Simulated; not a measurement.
# I(V) of Al(100) / 4 layers LiF / Al(100)

Wanted: I(V), the biased transmission and the potential profile of Al(100) / 4 layers LiF / Al(100).

Main program and level: unnamed code; plane-wave DFT, PBE+D3(BJ), PAW files; relaxation of a short slab with its lowest layers held, in the first sound run; inputs show where later runs differ.

## (1) The starting structure

The cell holds 16 atoms: 8 Al, 4 F and 4 Li. Its edges and angles: a = 2.862 Å, b = 2.862 Å, c = 38.950 Å, α = 90.0°, β = 90.0°, γ = 90.0°. It derives from LiF and Al. Vacuum lies along c.

## (2) Relaxation of a short slab

The distances at the junction aren't known in advance. A short slab of four layers a side finds them cheaply; its lowest layers are held. D3(BJ) dispersion is added in case the barrier binds weakly; it also acts between the metal's atoms, where it tends to overbind.

input.yaml

```yaml
crystal:
  lattice:
    - [2.862347037, 0.0, 0.0]
    - [0.0, 2.862347037, 0.0]
    - [0.0, 0.0, 38.9501338604]
  atoms:
    - { symbol: Al, position: [0.5, 0.5, 0.1540431163] }
    - { symbol: Al, position: [0.0, 0.0, 0.2060066091] }
    - { symbol: Al, position: [0.5, 0.5, 0.2579701019] }
    - { symbol: Al, position: [0.0, 0.0, 0.3099335947] }
    - { symbol: F, position: [0.0, 0.0, 0.3843877675] }
    - { symbol: Li, position: [0.5, 0.5, 0.3843877675] }
    - { symbol: F, position: [0.5, 0.5, 0.4357887365] }
    - { symbol: Li, position: [0.0, 0.0, 0.4357887365] }
    - { symbol: F, position: [0.0, 0.0, 0.4871897054] }
    - { symbol: Li, position: [0.5, 0.5, 0.4871897054] }
    - { symbol: F, position: [0.5, 0.5, 0.5385906743] }
    - { symbol: Li, position: [0.0, 0.0, 0.5385906743] }
    - { symbol: Al, position: [0.5, 0.5, 0.6130448472] }
    - { symbol: Al, position: [0.0, 0.0, 0.66500834] }
    - { symbol: Al, position: [0.5, 0.5, 0.7169718328] }
    - { symbol: Al, position: [0.0, 0.0, 0.7689353256] }
kpoints:
  mp_grid: { grid: [9, 9, 1] }
hamiltonian:
  xc: pbe
  dispersion: d3bj
scf:
  occupations: { method: fermi_dirac, width: 0.1 }
relax:
  f_tol: 0.03
  max_steps: 80
  constraints: [{ sites: [0, 1] }]
output:
  write_potential: true
  write_density: true
  volumetric_format: npy
```

Started as:

```bash
dft run input.yaml --threads 8 --pin off --max-ram 14336MiB --backend cpu --events-out ev --progress --plain --runs-dir out
```

Numbers of over 12 decimals in the logs are rounded to 6 here.

Log:

```text
Warning: crystal.symmetry: narrowed to the stabiliser of the relax constraints — unitary ops 16 → 8; lowered at sites 0, 1, 14, 15 (the operations that carried what is held of a site onto what its image site leaves free; the constrained walk keeps no symmetry that its constraints do not admit)
Engine: dft, x86_64-unknown-linux-gnu
Pseudopotentials: kind: paw
Pseudopotential: Al, paw, valence charge 3, recommended cutoff 420 eV (normal), Al.paw
Pseudopotential: F, paw, valence charge 7, recommended cutoff 420 eV (normal), F.paw
Pseudopotential: Li, paw, valence charge 3, recommended cutoff 420 eV (normal), Li.paw
Functional definition: PBE
  parameter kappa = 0.804
  parameter beta = 0.066725
  exchange = pbe_x(kappa = kappa, mu = beta*pi^2/3)
  correlation = pbe_c(beta = beta)
Crystal: 16 atoms, lattice volume = 319.120 Å³
Basis set: ecut = 420 eV, 6239 PW (Γ), exchange–correlation on 40×40×540 points (8 copies of the dense FFT grid, shifted against one another)
Bands: 48, of which v1, the nominal top of the filled ones, is band 32 counted from 1 (31 counted from 0)
Symmetry: 8 space group operations
k-points: 15 of 81
Non-local potential: Al, projectors of the file, l = 0: 2, l = 1: 2, l = 2: 1
Non-local potential: F, projectors of the file, l = 0: 2, l = 1: 2, l = 2: 1
Non-local potential: Li, projectors of the file, l = 0: 3, l = 1: 2, l = 2: 1
PAW form: soft (Blöchl's): semilocal exchange-correlation on the pseudo side does not see the compensation charge
PAW one-centre angular grid: Al, 110 points (default); XC on 64 Gauss nodes
PAW one-centre angular grid: F, 110 points (default); XC on 64 Gauss nodes
PAW one-centre angular grid: Li, 110 points (default); XC on 64 Gauss nodes
Initial density: superposition of atomic densities (neutral atoms: chi_scale 0, normalization atom), corrected by the library's trained network
Initial wavefunctions: pseudopotential atomic-orbital guess
Functional: x = pbe(κ = 0.804, μ = 0.219515), c = pbe(β = 0.066725)
SCF iter   1: F=—  HF=-8365.885849 eV  |F-HF|=—  |Δ(HF+E_count)|=         —  Δρ=1.25e-3  dr2=8.19e-2  ethr=1.77e-3  ⟨swp⟩=9.5  Hψ=3836  notcnv=0  defer=29
preconditioner: auto → LDOS  [metal: Δε(μ)=0.068 eV  Ē_g=8.548 eV  σ=0.100 eV  W_gap=0.17  n_scr=24 (ndim 8)  ℏωp=14.4 eV  f_vac=0.281  D(μ)=5.69/eV (n_scr^D=22)  β→1.0]
SCF iter   2: F=—  HF=-8365.884982 eV  |F-HF|=—  |Δ(HF+E_count)|=   8.67e-4  Δρ=1.07e-3  dr2=5.53e-3  ethr=1.28e-4  ⟨swp⟩=2.6  Hψ=1127  notcnv=0  defer=60
SCF iter   3: F=—  HF=-8365.886629 eV  |F-HF|=—  |Δ(HF+E_count)|=   1.65e-3  Δρ=1.75e-3  dr2=6.79e-3  ethr=8.64e-6  ⟨swp⟩=2.2  Hψ=1063  notcnv=0  defer=60
SCF iter   4: F=—  HF=-8365.884631 eV  |F-HF|=—  |Δ(HF+E_count)|=   2.00e-3  Δρ=4.06e-4  dr2=3.32e-4  ethr=8.64e-6  ⟨swp⟩=2.0  Hψ=1147  notcnv=0  defer=58
iter 5 did not close the SCF: its close was put off for the readings that it lacked (scf_convergence_deferred on its scf_iter line)
SCF iter   5: F=-8365.884526 eV  HF=-8365.884532 eV  |F-HF|=6.12e-6  |Δ(HF+E_count)|=   9.92e-5  Δρ=5.05e-5  dr2=1.13e-5  ethr=5.18e-7  ⟨swp⟩=2.9  Hψ=1083  notcnv=0  defer=57
SCF iter   6: F=-8365.884531 eV  HF=-8365.884533 eV  |F-HF|=1.71e-6  |Δ(HF+E_count)|=   8.72e-7  Δρ=3.02e-5  dr2=2.56e-6  ethr=1.77e-8  ⟨swp⟩=9.3  Hψ=5312  notcnv=0
SCF 1 converged in 6 iterations: F = -8365.884531 eV  dr2 = 2.56e-6
  greatest PAW one-centre occupation: 1.000 electrons in one spin orbital (limit 2), on the Li atom at site 7 (counted from 0), in its partial waves of l = 0
relax step   1: F+E_penalty+E_count = -8365.88453082 eV  Δ(F+E_penalty+E_count) = +0.000e0 eV  max|allowed force component| = 1.243e-1 eV/Å  Δτ_max = 0.0000 Å  (6 SCF iters, dr2 threshold 2.25e-5 eV, accepted)
Initial density: handed on by an earlier stage of this run
Initial wavefunctions: those handed on with the density
iter 1 solved again at ethr=8.42e-5 eV; its pass at ethr=3.10e-3 eV (dr2=5.39e-2 eV) is discarded
SCF iter   1: F=—  HF=-8365.900398 eV  |F-HF|=—  |Δ(HF+E_count)|=         —  Δρ=1.35e-3  dr2=5.05e-2  ethr=8.42e-5  ⟨swp⟩=1.1  Hψ=2107  notcnv=0  defer=93
preconditioner: auto → LDOS  [metal: Δε(μ)=0.034 eV  Ē_g=8.428 eV  σ=0.100 eV  W_gap=0.08  n_scr=24 (ndim 8)  ℏωp=14.4 eV  f_vac=0.280  D(μ)=5.51/eV (n_scr^D=20)  β→1.0]
SCF iter   2: F=—  HF=-8365.893574 eV  |F-HF|=—  |Δ(HF+E_count)|=   6.82e-3  Δρ=5.88e-4  dr2=4.85e-3  ethr=7.89e-5  ⟨swp⟩=2.5  Hψ=902  notcnv=0  defer=93
SCF iter   3: F=—  HF=-8365.893372 eV  |F-HF|=—  |Δ(HF+E_count)|=   2.02e-4  Δρ=5.04e-4  dr2=1.59e-3  ethr=7.58e-6  ⟨swp⟩=2.0  Hψ=1120  notcnv=0  defer=93
SCF iter   4: F=—  HF=-8365.893140 eV  |F-HF|=—  |Δ(HF+E_count)|=   2.33e-4  Δρ=4.12e-4  dr2=4.07e-4  ethr=2.49e-6  ⟨swp⟩=2.2  Hψ=985  notcnv=0  defer=93
SCF iter   5: F=—  HF=-8365.893535 eV  |F-HF|=—  |Δ(HF+E_count)|=   3.95e-4  Δρ=6.57e-5  dr2=2.76e-5  ethr=6.36e-7  ⟨swp⟩=2.1  Hψ=1003  notcnv=0  defer=93
SCF iter   6: F=—  HF=-8365.893532 eV  |F-HF|=—  |Δ(HF+E_count)|=   2.34e-6  Δρ=1.50e-5  dr2=2.45e-6  ethr=4.31e-8  ⟨swp⟩=2.5  Hψ=939  notcnv=0  defer=93
SCF iter   7: F=-8365.893533 eV  HF=-8365.893533 eV  |F-HF|=7.59e-8  |Δ(HF+E_count)|=   2.25e-7  Δρ=5.79e-6  dr2=2.94e-7  ethr=1.51e-9  ⟨swp⟩=10.1  Hψ=4717  notcnv=0
SCF 2 converged in 7 iterations: F = -8365.893533 eV  dr2 = 2.94e-7
relax step   2: F+E_penalty+E_count = -8365.89353257 eV  Δ(F+E_penalty+E_count) = -9.002e-3 eV  max|allowed force component| = 4.474e-2 eV/Å  Δτ_max = 0.0635 Å  (7 SCF iters, dr2 threshold 9.66e-7 eV, accepted)
SCF iter   1: F=—  HF=-8365.901183 eV  |F-HF|=—  |Δ(HF+E_count)|=         —  Δρ=1.16e-3  dr2=1.24e-1  ethr=5.16e-4  ⟨swp⟩=4.0  Hψ=1713  notcnv=0  defer=85
preconditioner: auto → LDOS  [metal: Δε(μ)=0.041 eV  Ē_g=8.512 eV  σ=0.100 eV  W_gap=0.10  n_scr=24 (ndim 8)  ℏωp=14.4 eV  f_vac=0.278  D(μ)=5.11/eV (n_scr^D=20)  β→1.0]
SCF iter   2: F=—  HF=-8365.896263 eV  |F-HF|=—  |Δ(HF+E_count)|=   4.92e-3  Δρ=3.88e-4  dr2=2.86e-3  ethr=1.94e-4  ⟨swp⟩=1.2  Hψ=847  notcnv=0  defer=86
SCF iter   3: F=—  HF=-8365.896077 eV  |F-HF|=—  |Δ(HF+E_count)|=   1.86e-4  Δρ=1.78e-4  dr2=4.98e-4  ethr=4.47e-6  ⟨swp⟩=2.0  Hψ=917  notcnv=0  defer=86
SCF iter   4: F=—  HF=-8365.896057 eV  |F-HF|=—  |Δ(HF+E_count)|=   2.02e-5  Δρ=1.50e-4  dr2=5.82e-5  ethr=7.78e-7  ⟨swp⟩=2.0  Hψ=971  notcnv=0  defer=86
SCF iter   5: F=—  HF=-8365.896514 eV  |F-HF|=—  |Δ(HF+E_count)|=   4.57e-4  Δρ=7.64e-5  dr2=1.42e-5  ethr=9.09e-8  ⟨swp⟩=2.1  Hψ=1058  notcnv=0  defer=86
SCF iter   6: F=—  HF=-8365.896511 eV  |F-HF|=—  |Δ(HF+E_count)|=   3.02e-6  Δρ=1.43e-5  dr2=8.88e-7  ethr=2.23e-8  ⟨swp⟩=2.4  Hψ=973  notcnv=0  defer=86
SCF iter   7: F=-8365.896511 eV  HF=-8365.896511 eV  |F-HF|=4.77e-8  |Δ(HF+E_count)|=   2.40e-9  Δρ=5.67e-6  dr2=9.78e-8  ethr=1.56e-10  ⟨swp⟩=9.9  Hψ=4599  notcnv=0
SCF 3 converged in 7 iterations: F = -8365.896511 eV  dr2 = 9.78e-8
relax step   3: F+E_penalty+E_count = -8365.89651089 eV  Δ(F+E_penalty+E_count) = -2.978e-3 eV  max|allowed force component| = 2.886e-2 eV/Å  Δτ_max = 0.0589 Å  (7 SCF iters, accepted)
[...]
relax step   4: F+E_penalty+E_count = -8365.89690600 eV  Δ(F+E_penalty+E_count) = -3.951e-4 eV  max|allowed force component| = 3.010e-2 eV/Å  Δτ_max = 0.0318 Å  (7 SCF iters, accepted)
SCF iter   1: F=—  HF=-8365.896999 eV  |F-HF|=—  |Δ(HF+E_count)|=         —  Δρ=3.53e-4  dr2=2.52e-3  ethr=1.01e-4  ⟨swp⟩=2.2  Hψ=1420  notcnv=0  defer=84
preconditioner: auto → LDOS  [metal: Δε(μ)=0.034 eV  Ē_g=8.515 eV  σ=0.100 eV  W_gap=0.09  n_scr=24 (ndim 8)  ℏωp=14.4 eV  f_vac=0.277  D(μ)=5.16/eV (n_scr^D=20)  β→1.0]
SCF iter   2: F=—  HF=-8365.896781 eV  |F-HF|=—  |Δ(HF+E_count)|=   2.19e-4  Δρ=1.89e-4  dr2=2.32e-4  ethr=3.94e-6  ⟨swp⟩=2.0  Hψ=1055  notcnv=0  defer=85
SCF iter   3: F=—  HF=-8365.896737 eV  |F-HF|=—  |Δ(HF+E_count)|=   4.39e-5  Δρ=5.77e-5  dr2=2.85e-5  ethr=3.63e-7  ⟨swp⟩=2.0  Hψ=959  notcnv=0  defer=85
SCF iter   4: F=—  HF=-8365.897062 eV  |F-HF|=—  |Δ(HF+E_count)|=   3.25e-4  Δρ=5.01e-5  dr2=8.17e-6  ethr=4.46e-8  ⟨swp⟩=2.1  Hψ=1096  notcnv=0  defer=85
SCF iter   5: F=—  HF=-8365.897061 eV  |F-HF|=—  |Δ(HF+E_count)|=   1.17e-6  Δρ=1.82e-5  dr2=1.32e-6  ethr=1.28e-8  ⟨swp⟩=2.3  Hψ=978  notcnv=0  defer=85
SCF iter   6: F=—  HF=-8365.897061 eV  |F-HF|=—  |Δ(HF+E_count)|=   7.15e-8  Δρ=4.07e-6  dr2=1.46e-7  ethr=2.06e-9  ⟨swp⟩=2.1  Hψ=890  notcnv=0  defer=85
SCF iter   7: F=-8365.897061 eV  HF=-8365.897061 eV  |F-HF|=5.46e-9  |Δ(HF+E_count)|=   1.22e-8  Δρ=1.38e-6  dr2=1.14e-8  ethr=1.56e-10  ⟨swp⟩=9.0  Hψ=4119  notcnv=0
SCF 5 converged in 7 iterations: F = -8365.897061 eV  dr2 = 1.14e-8
relax step   5: F+E_penalty+E_count = -8365.89706067 eV  Δ(F+E_penalty+E_count) = -1.547e-4 eV  max|allowed force component| = 1.783e-2 eV/Å  Δτ_max = 0.0153 Å  (7 SCF iters, accepted)
NSCF: frozen V_eff on 15 k-points
the band table was solved once a step of the walk had ended and its energy, with any forces and stress, was formed, with the checks that follow a solve (4522 applications of the Hamiltonian). They found nothing against the state; the energy, forces and stress were not computed again (output.eigenvalues in the input reference)
WARN: The output density's exchange-correlation potential varies sharply where the density is thin. Do not read a vacuum level from v_tot or v_xc, or from such a field of the output density. On a cell that repeats whose density bears no net charge and no dipole along the vacuum's axis use v_es (v_loc + v_h of the components); under efield.dipole_correction with no amplitude use v_es + v_field, which holds any externa [...]
SCF converged after 7 iterations
Free energy (F): -8365.897061 eV
Harris-Foulkes:  -8365.897061 eV  (|F-HF|=5.46e-9)
Internal energy: -8365.740196 eV  (E = F + TS)
E sigma→0 (E₀):  -8365.818628 eV
Entropy (-TS):   -0.156865 eV (-9.804 meV/atom)
Fermi energy:    2.854795 eV
--- Per-component energies (eV) ---
  E_band       = -602.638255
  E_kinetic    = 1091.429455
  E_local      = -77216.404368  (includes V_loc(G=0)·N_el)
  E_nonlocal   = 244.994849
  E_hartree    = 38157.969224
  E_xc         = -678.509520
  E_vxc        = -693.882445  (∫ρ·V_xc dr)
  E_paw        = -4625.000917  (= ΣΔE_a)
  E_vpaw       = -344.742378  (= ΣTr[D̂ρ^β])
  E_aug_tail   = 0.008705  (compensation charges beyond the density's cutoff)
  E_ewald      = 34663.202441
  E_disp       = -3.430065  (pairwise vdW)
  E_smearing   = -0.156865  (= −TS)
  E_closure    = -0.000000  (closes the sum)
  Σ components = -8365.897061   (vs F -8365.897061, Δ=0.00e0)
--- Forces (eV/Å), atoms counted from 1 ---
  atom   1  Al    -0.00000000    -0.00000000    -0.09166590
  atom   2  Al     0.00000000     0.00000000     0.08646532
  atom   3  Al     0.00000000    -0.00000000     0.00443248
  atom   4  Al    -0.00000000     0.00000000    -0.00281003
  atom   5  F     -0.00000000     0.00000000    -0.01133574
  atom   6  Li     0.00000000     0.00000000     0.00739706
  atom   7  F      0.00000000     0.00000000     0.00301019
  atom   8  Li    -0.00000000     0.00000000    -0.00090922
  atom   9  F     -0.00000000     0.00000000    -0.00659890
  atom  10  Li     0.00000000     0.00000000     0.00634717
  atom  11  F      0.00000000    -0.00000000     0.00880250
  atom  12  Li    -0.00000000    -0.00000000    -0.00376139
  atom  13  Al    -0.00000000     0.00000000    -0.00180469
  atom  14  Al     0.00000000     0.00000000     0.00081203
  atom  15  Al     0.00000000    -0.00000000     0.01782564
  atom  16  Al    -0.00000000    -0.00000000    -0.01638979
  max |Σ_I F_I| component: 1.83e-4 eV/Å
--- Band table (eV; the first three rows and the last of 15) ---
  k-point 0: bands = [... 28 lower, 0.9170, 0.9823, 4.2659, 4.3939, 6.5480, 6.6603, 7.4661, 8.0358, ... 12 higher]
  k-point 1: bands = [... 28 lower, 1.1139, 1.1788, 4.4623, 4.5855, 5.8234, 5.8902, 6.7511, 6.8364, ... 12 higher]
  k-point 2: bands = [... 28 lower, 1.7016, 1.7654, 2.7949, 2.8668, 4.0174, 4.0714, 5.0876, 5.2166, ... 12 higher]
  k-point 14: bands = [... 28 lower, 1.9136, 1.9816, 2.4805, 2.4827, 3.1067, 3.1691, 3.3777, 3.4267, ... 12 higher]
--- Relaxed structure (5 steps of the walk, 5 accepted, 0 SCFs on fresh bases) ---
  F+E_penalty+E_count = -8365.89706067 eV   max|allowed force component| = 1.783e-2 eV/Å
  atoms:
    - { symbol: Al, position: [0.5, 0.5, 0.154043] }
    - { symbol: Al, position: [0.0, 0.0, 0.206007] }
    - { symbol: Al, position: [0.5, 0.5, 0.259618] }
    - { symbol: Al, position: [6.383420417143171e-18, 0, 0.312348] }
    - { symbol: F, position: [1.1640759948967854e-18, 0.0, 0.384828] }
    - { symbol: Li, position: [0.5, 0.5, 0.385303] }
    - { symbol: F, position: [0.5, 0.5, 0.436078] }
    - { symbol: Li, position: [7.854402822722341e-19, 0.0, 0.436086] }
    - { symbol: F, position: [-2.527341059762515e-19, 0, 0.487094] }
    - { symbol: Li, position: [0.5, 0.5, 0.487104] }
    - { symbol: F, position: [0.5, 0.5, 0.538361] }
    - { symbol: Li, position: [-1.8504180018613688e-18, 0.0, 0.537891] }
    - { symbol: Al, position: [0.5, 0.5, 0.611077] }
    - { symbol: Al, position: [-2.3267105517787425e-18, 0.0, 0.664128] }
    - { symbol: Al, position: [0.5, 0.5, 0.718419] }
    - { symbol: Al, position: [7.170833420818973e-18, 0, 0.771648] }
```

Elapsed: 12 s, on 8 threads of Intel Xeon Platinum 8259CL at 2.50GHz (Skylake/Cascade Lake), shared host; peak memory 1 GiB; 88 s of CPU time.

The steps of the relaxation:

```
step  energy less that of the first step (eV)  largest force component (eV/Å)
   1                                   0.0000                          0.1243
   2                                  -0.0090                          0.0447
   3                                  -0.0120                          0.0289
   4                                  -0.0124                          0.0301
   5                                  -0.0125                          0.0178
```

The atoms that moved most (Å):

```
atom     dx     dy      dz  length
Al16  0.000  0.000   0.106   0.106
 Al4  0.000  0.000   0.094   0.094
Al13  0.000  0.000  -0.077   0.077
 Al3  0.000  0.000   0.064   0.064
Al15  0.000  0.000   0.056   0.056
 Li6  0.000  0.000   0.036   0.036
Al14  0.000  0.000  -0.034   0.034
Li12  0.000  0.000  -0.027   0.027
```

Numbers from this step:

* free energy: -8365.8971 eV
* energy at zero smearing: -8365.8186 eV
* Fermi energy: 2.855 eV

The largest force component on a free atom ends at 0.018 eV/Å, under the tolerance of 0.03, after 5 steps.

[end of part 1 of 2]

[Logs are printed without paths, hosts, clocks, repeated set-up lines and the standing remarks that a program may print on its own settings, such as how far it seeks lower states.]

[Hosts, paths, dates, database ids (printed as entryN), source tags and the programs' standing remarks are cut or masked in the printed files.]
